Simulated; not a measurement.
## Grüneisen parameters and expansion of HfN (Fm-3m)

Which modes of HfN drive its thermal expansion?

Calculated with an electronic-structure code; DFT LDA, scalar-relativistic, plane waves, PAW; PAW set soft_1.

The database entry behind the starting cell differs from later determinations by our own check (about 0.3 % short), so it need not match the best structure at ambient conditions.

### 1. Starting point

The structure is cubic, space group Fm-3m (No. 225). Conventional cell: a = 4.512 Å, b = 4.512 Å, c = 4.512 Å, α = 90.00°, β = 90.00°, γ = 90.00°. Nearest to Hf lie 6 N at 2.26 Å. Nearest to N lie 6 Hf at 2.26 Å. Farther neighbours and most contacts between anions are not listed.

### 2. Probe on a coarse mesh

Before spending time, one coarse run tells the gap and the pressure of the starting cell.

File input.yaml:

```yaml
crystal:
  lattice:
    - [0.0, 2.256, 2.256]
    - [2.256, 0.0, 2.256]
    - [2.256, 2.256, 0.0]
  atoms:
    - { symbol: Hf, position: [0.0, 0.0, 0.0] }
    - { symbol: "N", position: [0.5, 0.5, 0.5] }
kpoints:
  mp_grid: { grid: [8, 8, 8] }
hamiltonian:
  xc: lda
  pseudopotentials: { kind: paw, paw: { folder: soft_1 }, xc_functional: pbe }
scf:
  occupations: { method: gaussian, width: 0.1 }
  lower_state_search: "off"
output:
  forces: true
  stress: true
  eigenvalues: true
```

Run with:

```
> dft run input.yaml --threads 8 --pin off --max-ram 16384MiB --backend cpu --events-out ev --progress --plain --runs-dir out
```

Numbers of over 12 decimals in the logs are rounded to 6 here.

The program printed:

```text
Engine: dft, aarch64-unknown-linux-gnu
Pseudopotentials: kind: paw
Pseudopotential: Hf, paw, valence charge 26, recommended cutoff 420 eV (normal), soft_1/Hf.paw
Pseudopotential: N, paw, valence charge 5, recommended cutoff 420 eV (normal), soft_1/N.paw
Functional definition: SPW92
  exchange = slater_x
  correlation = pw_c
Crystal: 2 atoms, lattice volume = 22.964 Å³
Basis set: ecut = 420 eV, 459 PW (Γ)
Bands: 20, of which v1, the nominal top of the filled ones, is band 16 counted from 1 (15 counted from 0)
Symmetry: 48 space group operations
Space group: Fm-3m (ITA 225), of the structure as read, at distance tolerance 2.8e-5 Å
k-points: 29 of 512
Non-local potential: Hf, projectors of the file, l = 0: 3, l = 1: 2, l = 2: 2, l = 3: 3
Non-local potential: N, projectors of the file, l = 0: 2, l = 1: 2, l = 2: 1
PAW form: soft (Blöchl's): semilocal exchange-correlation on the pseudo side does not see the compensation charge
PAW frozen core: Hf, regenerated for the run's functional, and the local potential with it (the file was generated under x = pbe(κ = 0.804, μ = 0.219515), c = pbe(β = 0.066725))
PAW frozen core: N, regenerated for the run's functional, and the local potential with it (the file was generated under x = pbe(κ = 0.804, μ = 0.219515), c = pbe(β = 0.066725))
PAW one-centre angular grid: Hf, 590 points (default); XC on 64 Gauss nodes
PAW one-centre angular grid: N, 110 points (default); XC on 64 Gauss nodes
Initial density: superposition of atomic densities (chi_scale 0.1, normalization cell, long waves kept (reshape's long-wave potential 0.00 eV rms))
Initial wavefunctions: pseudopotential atomic-orbital guess
Functional: x = slater, c = lda
SCF iter   1: F=—  HF=-15855.297593 eV  |F-HF|=—  |Δ(HF+E_count)|=         —  Δρ=4.53e-2  dr2=2.71e-1  ethr=3.10e-3  ⟨swp⟩=5.0  Hψ=2536  notcnv=0
preconditioner: auto → Kerker (q_TF=auto, 2.868 Å⁻¹)  [metal: Δε(μ)=0.066 eV  Ē_g=19.097 eV  σ=0.100 eV  W_gap=0.35  n_scr=14 (ndim 8)  ℏωp=41.7 eV  f_vac=0.000  D(μ)=0.76/eV (n_scr^D=8)]
SCF iter   2: F=—  HF=-15855.259590 eV  |F-HF|=—  |Δ(HF+E_count)|=   3.80e-2  Δρ=2.74e-2  dr2=7.58e-2  ethr=8.73e-4  ⟨swp⟩=2.1  Hψ=907  notcnv=0  defer=10
SCF iter   3: F=—  HF=-15855.245842 eV  |F-HF|=—  |Δ(HF+E_count)|=   1.37e-2  Δρ=6.57e-3  dr2=8.57e-3  ethr=2.45e-4  ⟨swp⟩=1.3  Hψ=578  notcnv=0  defer=10
SCF iter   4: F=—  HF=-15855.243962 eV  |F-HF|=—  |Δ(HF+E_count)|=   1.88e-3  Δρ=1.87e-3  dr2=6.37e-4  ethr=2.76e-5  ⟨swp⟩=2.2  Hψ=993  notcnv=0  defer=10
SCF iter   5: F=—  HF=-15855.243686 eV  |F-HF|=—  |Δ(HF+E_count)|=   2.76e-4  Δρ=1.00e-3  dr2=1.25e-4  ethr=2.06e-6  ⟨swp⟩=2.4  Hψ=1159  notcnv=0  defer=11
SCF iter   6: F=—  HF=-15855.243667 eV  |F-HF|=—  |Δ(HF+E_count)|=   1.92e-5  Δρ=4.02e-4  dr2=2.18e-5  ethr=4.02e-7  ⟨swp⟩=2.3  Hψ=966  notcnv=0  defer=11
SCF iter   7: F=—  HF=-15855.243653 eV  |F-HF|=—  |Δ(HF+E_count)|=   1.45e-5  Δρ=9.04e-5  dr2=1.13e-6  ethr=7.05e-8  ⟨swp⟩=2.6  Hψ=1087  notcnv=0  defer=11
SCF iter   8: F=-15855.243653 eV  HF=-15855.243653 eV  |F-HF|=2.00e-8  |Δ(HF+E_count)|=   7.86e-8  Δρ=1.69e-5  dr2=6.08e-8  ethr=3.23e-10  ⟨swp⟩=6.9  Hψ=3433  notcnv=0
SCF 1 converged in 8 iterations: F = -15855.243653 eV  dr2 = 6.08e-8
  greatest PAW one-centre occupation: 0.998 electrons in one spin orbital (limit 2), on the Hf atom at site 0 (counted from 0), in its partial waves of l = 3
SCF converged after 8 iterations
Free energy (F): -15855.243653 eV
Harris-Foulkes:  -15855.243653 eV  (|F-HF|=2.00e-8)
Internal energy: -15855.239047 eV  (E = F + TS)
E sigma→0 (E₀):  -15855.241350 eV
Entropy (-TS):   -0.004606 eV (-2.303 meV/atom)
Fermi energy:    21.860703 eV
--- Per-component energies (eV) ---
  E_band       = 120.994390
  E_kinetic    = 539.277984
  E_local      = -5949.259486  (includes V_loc(G=0)·N_el)
  E_nonlocal   = 111.078090
  E_hartree    = 2921.109905
  E_xc         = -324.671771
  E_vxc        = -331.925991  (∫ρ·V_xc dr)
  E_paw        = -7574.621114  (= ΣΔE_a)
  E_vpaw       = -90.382133  (= ΣTr[D̂ρ^β])
  E_aug_tail   = 0.000789  (compensation charges beyond the density's cutoff)
  E_ewald      = -5580.690577
  E_core_change = 2.537132  (= ΣΔE_core)
  E_smearing   = -0.004606  (= −TS)
  E_closure    = 0.000000  (closes the sum)
  Σ components = -15855.243653   (vs F -15855.243653, Δ=0.00e0)
--- Forces (eV/Å), atoms counted from 1 ---
  atom   1  Hf    -0.00000000     0.00000000    -0.00000000
  atom   2  N      0.00000000    -0.00000000     0.00000000
  max |Σ_I F_I| component: 8.28e-30 eV/Å
--- Stress (GPa, compression-positive) ---
       -8.020948       0.000000       0.000000
        0.000000      -8.020948      -0.000000
        0.000000       0.000000      -8.020948
  P = ⅓ Tr σ = -8.0209 GPa (-80.209 kbar)
--- Band table (eV; the first three rows and the last of 29) ---
  k-point 0: bands = [... 12 lower, 19.0050, 19.0050, 19.0050, 21.4514, 21.4514, 21.4514, 23.7608, 23.7608]
  k-point 1: bands = [... 12 lower, 17.6673, 18.1736, 18.1736, 21.8106, 21.9526, 21.9526, 24.8267, 24.8882]
  k-point 2: bands = [... 12 lower, 15.5379, 16.8935, 16.8935, 22.4637, 23.1573, 23.1573, 26.6068, 27.1661]
  k-point 28: bands = [... 12 lower, 15.7552, 16.4441, 16.4441, 23.0010, 23.0010, 27.3701, 27.4462, 27.9739]
```

Run time: 1.5 s. Hardware: 8 threads of Arm Neoverse V2, shared host; peak memory 0.29 GiB; 3.3 s of CPU time.

This run has no spin polarisation although its electron count is odd.

Numbers from this step:

| Quantity | Value |
| --- | --- |
| pressure | -8.021 GPa |
| volume per atom | 11.48 Å³/atom |
| gap on the k-mesh | 0 eV |

The start is under -8.0 GPa at this level and looks like a metal on this mesh.

### 3. A loose first relaxation

The start is far from rest, so a relaxation with loose thresholds first brings it near the minimum.

Changes to input.yaml since step 2:

```diff
@@ -20 +20,6 @@
   eigenvalues: true
+relax:
+  adjacent_minimum: "off"
+  f_tol: 0.05
+  max_steps: 80
+  cell: { stress_tol: 0.5 }
```

The program printed:

```text
[...]
Crystal: 2 atoms, lattice volume = 22.964 Å³
Basis set: ecut = 420 eV, 459 PW (Γ)
Bands: 20, of which v1, the nominal top of the filled ones, is band 16 counted from 1 (15 counted from 0)
Symmetry: 48 space group operations
[...]
k-points: 29 of 512
[...]
SCF iter   1: F=—  HF=-15855.297593 eV  |F-HF|=—  |Δ(HF+E_count)|=         —  Δρ=4.53e-2  dr2=2.71e-1  ethr=3.10e-3  ⟨swp⟩=5.0  Hψ=2536  notcnv=0
[...]
SCF iter   8: F=-15855.243653 eV  HF=-15855.243653 eV  |F-HF|=2.00e-8  |Δ(HF+E_count)|=   7.86e-8  Δρ=1.69e-5  dr2=6.08e-8  ethr=3.23e-10  ⟨swp⟩=6.9  Hψ=3433  notcnv=0
SCF 1 converged in 8 iterations: F = -15855.243653 eV  dr2 = 6.08e-8
[...]
relax step   1: F+E_penalty+E_count = -15855.24365267 eV  Δ(F+E_penalty+E_count) = +0.000e0 eV  max|allowed force component| = 8.546e-30 eV/Å  Δτ_max = 0.0000 Å  P = -8.021 GPa  Ω = 22.964 Å³  (8 SCF iters, dr2 threshold 1.00e-7 eV, accepted)
Crystal: 2 atoms, lattice volume = 21.989 Å³
Basis set: ecut = 420 eV, 411 PW (Γ)
[...]
iter 1 solved again at ethr=2.81e-5 eV; its pass at ethr=3.10e-3 eV (dr2=8.70e-3 eV) is discarded
[...]
SCF iter   7: F=-15855.257474 eV  HF=-15855.257474 eV  |F-HF|=1.39e-8  |Δ(HF+E_count)|=   9.69e-8  Δρ=7.42e-6  dr2=5.84e-9  ethr=6.45e-10  ⟨swp⟩=6.6  Hψ=2973  notcnv=0
SCF 2 converged in 7 iterations: F = -15855.257474 eV  dr2 = 5.84e-9
relax step   2: F+E_penalty+E_count = -15855.25747447 eV  Δ(F+E_penalty+E_count) = -1.382e-2 eV  max|allowed force component| = 2.025e-29 eV/Å  Δτ_max = 0.0000 Å  P = +4.845 GPa  Ω = 21.989 Å³  energy of the carried Pulay correction = +2.679e-3 eV  (7 SCF iters, dr2 threshold 2.00e-7 eV, accepted)
Crystal: 2 atoms, lattice volume = 22.346 Å³
[...]
SCF iter   6: F=-15855.261571 eV  HF=-15855.261571 eV  |F-HF|=4.38e-8  |Δ(HF+E_count)|=   3.39e-7  Δρ=1.73e-5  dr2=5.21e-8  ethr=6.45e-10  ⟨swp⟩=6.9  Hψ=3072  notcnv=0
SCF 3 converged in 6 iterations: F = -15855.261571 eV  dr2 = 5.21e-8
relax step   3: F+E_penalty+E_count = -15855.26157121 eV  Δ(F+E_penalty+E_count) = -4.097e-3 eV  max|allowed force component| = 3.813e-30 eV/Å  Δτ_max = 0.0000 Å  P = -0.209 GPa  Ω = 22.346 Å³  energy of the carried Pulay correction = +1.684e-3 eV  (6 SCF iters, dr2 threshold 2.00e-7 eV, accepted)
[...]
SCF iter   5: F=-15855.260099 eV  HF=-15855.260099 eV  |F-HF|=6.73e-11  |Δ(HF+E_count)|=   1.31e-9  Δρ=1.91e-6  dr2=6.22e-10  ethr=6.45e-12  ⟨swp⟩=6.3  Hψ=2647  notcnv=0
SCF 4 converged in 5 iterations: F = -15855.260099 eV  dr2 = 6.22e-10
relax step   4: F+E_penalty+E_count = -15855.26009900 eV  Δ(F+E_penalty+E_count) = +1.472e-3 eV  max|allowed force component| = 3.024e-30 eV/Å  Δτ_max = 0.0000 Å  P = -0.304 GPa  Ω = 22.346 Å³  stress off target by 3.04e-1 GPa  SCF on the basis re-selected at this cell (its energy is not comparable with the rows above)  (5 SCF iters)
basis re-selected at this cell: Δ(F+E_penalty+E_count) = +1.472e-3 eV, ΔP = -0.096 GPa vs the last step (what re-selecting the basis moved, of the pressure what is left beyond the Pulay correction that the steps carried, after the strain that the cell walked since its last selection, with what the two solves' SCF thresholds leave and, on support functions, any second-order correction that the steps lacked; it is no m [...]
SCF converged after 5 iterations
Free energy (F): -15855.260099 eV
[...]
Internal energy: -15855.255464 eV  (E = F + TS)
E sigma→0 (E₀):  -15855.257782 eV
Entropy (-TS):   -0.004635 eV (-2.317 meV/atom)
Fermi energy:    22.489729 eV
[...]
--- Stress (GPa, compression-positive) ---
       -0.304426      -0.000000      -0.000000
       -0.000000      -0.304426       0.000000
       -0.000000       0.000000      -0.304426
  P = ⅓ Tr σ = -0.3044 GPa (-3.044 kbar)
--- Band table (eV; the first three rows and the last of 29) ---
  k-point 0: bands = [... 12 lower, 19.6134, 19.6134, 19.6134, 22.0585, 22.0585, 22.0585, 24.4504, 24.4504]
  k-point 1: bands = [... 12 lower, 18.2550, 18.7471, 18.7471, 22.4421, 22.5772, 22.5772, 25.6221, 25.6221]
  k-point 2: bands = [... 12 lower, 16.0863, 17.4217, 17.4217, 23.1251, 23.8234, 23.8234, 27.4908, 27.9826]
  k-point 28: bands = [... 12 lower, 16.2749, 17.0303, 17.0303, 23.6640, 23.6640, 28.2076, 28.3481, 28.8565]
--- Relaxed structure (3 steps of the walk, 3 accepted, 1 SCFs on fresh bases) ---
  F+E_penalty+E_count = -15855.26009900 eV   max|allowed force component| = 3.024e-30 eV/Å   (the final SCF, on the basis selected at the relaxed cell)
  cell:  # Å, volume = 22.3459 Å³
    - [0, 2.235576, 2.235576]
    - [2.235576, 0, 2.235576]
    - [2.235576, 2.235576, 0]
  atoms:
    - { symbol: Hf, position: [0, 0, 0] }
    - { symbol: N, position: [0.5, 0.5, 0.5] }
```

Wall time 1 s (8 threads); peak memory 0.31 GiB.

Step by step:

```
step  energy less that of the first step (eV)  largest force component (eV/Å)  pressure (GPa)  volume (Å³)
   1                                   0.0000                          0.0000           -8.02        22.96
   2                                  -0.0138                          0.0000            4.84        21.99
   3                                  -0.0179                          0.0000           -0.21        22.35
  4*                                  -0.0164                          0.0000           -0.30        22.35
```

Relaxation steps marked * repeat the geometry before them on a plane-wave basis chosen anew for their cell, so energy and pressure can jump there.

The run keeps the 48 symmetry operations that it works with, so distortions that break them were not tested.

```
conventional cell, symmetrised  before  after  change
                         a (Å)   4.512  4.471  -0.9 %
                         b (Å)   4.512  4.471  -0.9 %
                         c (Å)   4.512  4.471  -0.9 %
              volume (Å³/atom)   11.48  11.17  -2.7 %
```

Final coordinates:

```cif
data_structure
_symmetry_space_group_name_H-M 'P 1'
_symmetry_Int_Tables_number 1
_cell_length_a 3.1616
_cell_length_b 3.1616
_cell_length_c 3.1616
_cell_angle_alpha 60.000
_cell_angle_beta 60.000
_cell_angle_gamma 60.000
_cell_volume 22.35
loop_
_atom_site_label
_atom_site_type_symbol
_atom_site_fract_x
_atom_site_fract_y
_atom_site_fract_z
_atom_site_occupancy
Hf1 Hf 0.00000 0.00000 0.00000 1
N2 N 0.50000 0.50000 0.50000 1
```

This step gave:

| Item | Value |
| --- | --- |
| pressure | -0.3044 GPa |
| volume per atom | 11.17 Å³/atom |

The relaxation ends with a pressure of -0.30 GPa.

### 4. Relaxation

Phonons are second derivatives about a minimum, so cell and atoms are relaxed first, inside the symmetry of the start.

input.yaml, the sections that differ from step 3:

```yaml
crystal:
  lattice:
    - [0.0, 2.2355764702, 2.2355764702]
    - [2.2355764702, 0.0, 2.2355764702]
    - [2.2355764702, 2.2355764702, 0.0]
  atoms:
    - { symbol: Hf, position: [0.0, 0.0, 0.0] }
    - { symbol: "N", position: [0.5, 0.5, 0.5] }
kpoints:
  mp_grid: { grid: [16, 16, 16] }
relax:
  adjacent_minimum: "off"
  f_tol: 0.005
  max_steps: 80
  cell: { stress_tol: 0.05 }
# hamiltonian, scf, output: as in step 3
```

The program printed:

```text
[...]
Crystal: 2 atoms, lattice volume = 22.346 Å³
Basis set: ecut = 420 eV, 411 PW (Γ)
Bands: 20, of which v1, the nominal top of the filled ones, is band 16 counted from 1 (15 counted from 0)
Symmetry: 48 space group operations
[...]
k-points: 145 of 4096
[...]
k-point 144: bands = [... 12 lower, 16.3059, 17.0679, 17.0679, 23.7109, 23.7109, 28.2747, 28.4153, 28.9239]
--- Relaxed structure (3 steps of the walk, 3 accepted, 1 SCFs on fresh bases) ---
[...]
cell:  # Å, volume = 22.3027 Å³
    - [0, 2.234134, 2.234134]
    - [2.234134, 0, 2.234134]
    - [2.234134, 2.234134, 0]
  atoms:
    - { symbol: Hf, position: [0, 0, 0] }
    - { symbol: N, position: [0.5, 0.5, 0.5] }
[key lines of the parts left out:]
SCF converged after 7 iterations
Free energy (F): -15855.278987 eV
Fermi energy:    22.541485 eV
P = ⅓ Tr σ = -0.0086 GPa (-0.086 kbar)
```

Wall time 2.5 s (8 threads); peak memory 0.39 GiB; 16 s of CPU time.

Little changed from the start: no atom moved by 0.005 Å and no cell edge by 0.1 %.

Numbers from this step:

```yaml
pressure: -0.008628 GPa
volume_per_atom: 11.15 Å³/atom
```

### 5. Relaxing to small residual forces and stress

The relaxation is repeated with tighter thresholds on force and stress, since phonons are sensitive to what is left; a change of mesh or smearing in the input moves the cell too.

input.yaml, the sections that differ from step 4:

```yaml
crystal:
  lattice:
    - [0.0, 2.2341344393, 2.2341344393]
    - [2.2341344393, 0.0, 2.2341344393]
    - [2.2341344393, 2.2341344393, 0.0]
  atoms:
    - { symbol: Hf, position: [0.0, 0.0, 0.0] }
    - { symbol: "N", position: [0.5, 0.5, 0.5] }
scf:
  occupations: { method: methfessel_paxton, width: 0.2 }
  lower_state_search: "off"
relax:
  adjacent_minimum: "off"
  f_tol: 0.001
  max_steps: 60
  cell: { stress_tol: 0.01 }
# kpoints, hamiltonian, output: as in step 4
```

The program printed:

```text
[...]
Crystal: 2 atoms, lattice volume = 22.303 Å³
Basis set: ecut = 420 eV, 411 PW (Γ)
Bands: 20, of which v1, the nominal top of the filled ones, is band 16 counted from 1 (15 counted from 0)
Symmetry: 48 space group operations
[...]
k-points: 145 of 4096
[...]
k-point 144: bands = [... 12 lower, 16.3075, 17.0697, 17.0697, 23.7131, 23.7131, 28.2776, 28.4183, 28.9269]
--- Relaxed structure (3 steps of the walk, 3 accepted, 1 SCFs on fresh bases) ---
[...]
cell:  # Å, volume = 22.3008 Å³
    - [0, 2.234069, 2.234069]
    - [2.234069, 0, 2.234069]
    - [2.234069, 2.234069, 0]
  atoms:
    - { symbol: Hf, position: [0, 0, 0] }
    - { symbol: N, position: [0.500000, 0.500000, 0.500000] }
[key lines of the parts left out:]
SCF converged after 5 iterations
Free energy (F): -15855.277730 eV
Fermi energy:    22.546796 eV
P = ⅓ Tr σ = -0.0006 GPa (-0.006 kbar)
```

It took 2.4 s on 8 threads; peak memory 0.39 GiB.

Little changed from the start: no atom moved by 0.005 Å and no cell edge by 0.1 %.

Numbers from this step:

```
pressure : -5.59e-4 GPa
```

The residual pressure is -5.6e-4 GPa, small enough for phonons.

[end of part 1 of 4]

[Logs are printed without paths, hosts, clocks, repeated set-up lines and the standing remarks that a program may print on its own settings, such as how far it seeks lower states.]

[Hosts, paths, dates, database ids (printed as entryN), source tags and the programs' standing remarks are cut or masked in the printed files.]

[A step with changed settings may run another functional than the one named; its input shows which.]

[Of the runs on displaced cells, only some may be shown.]
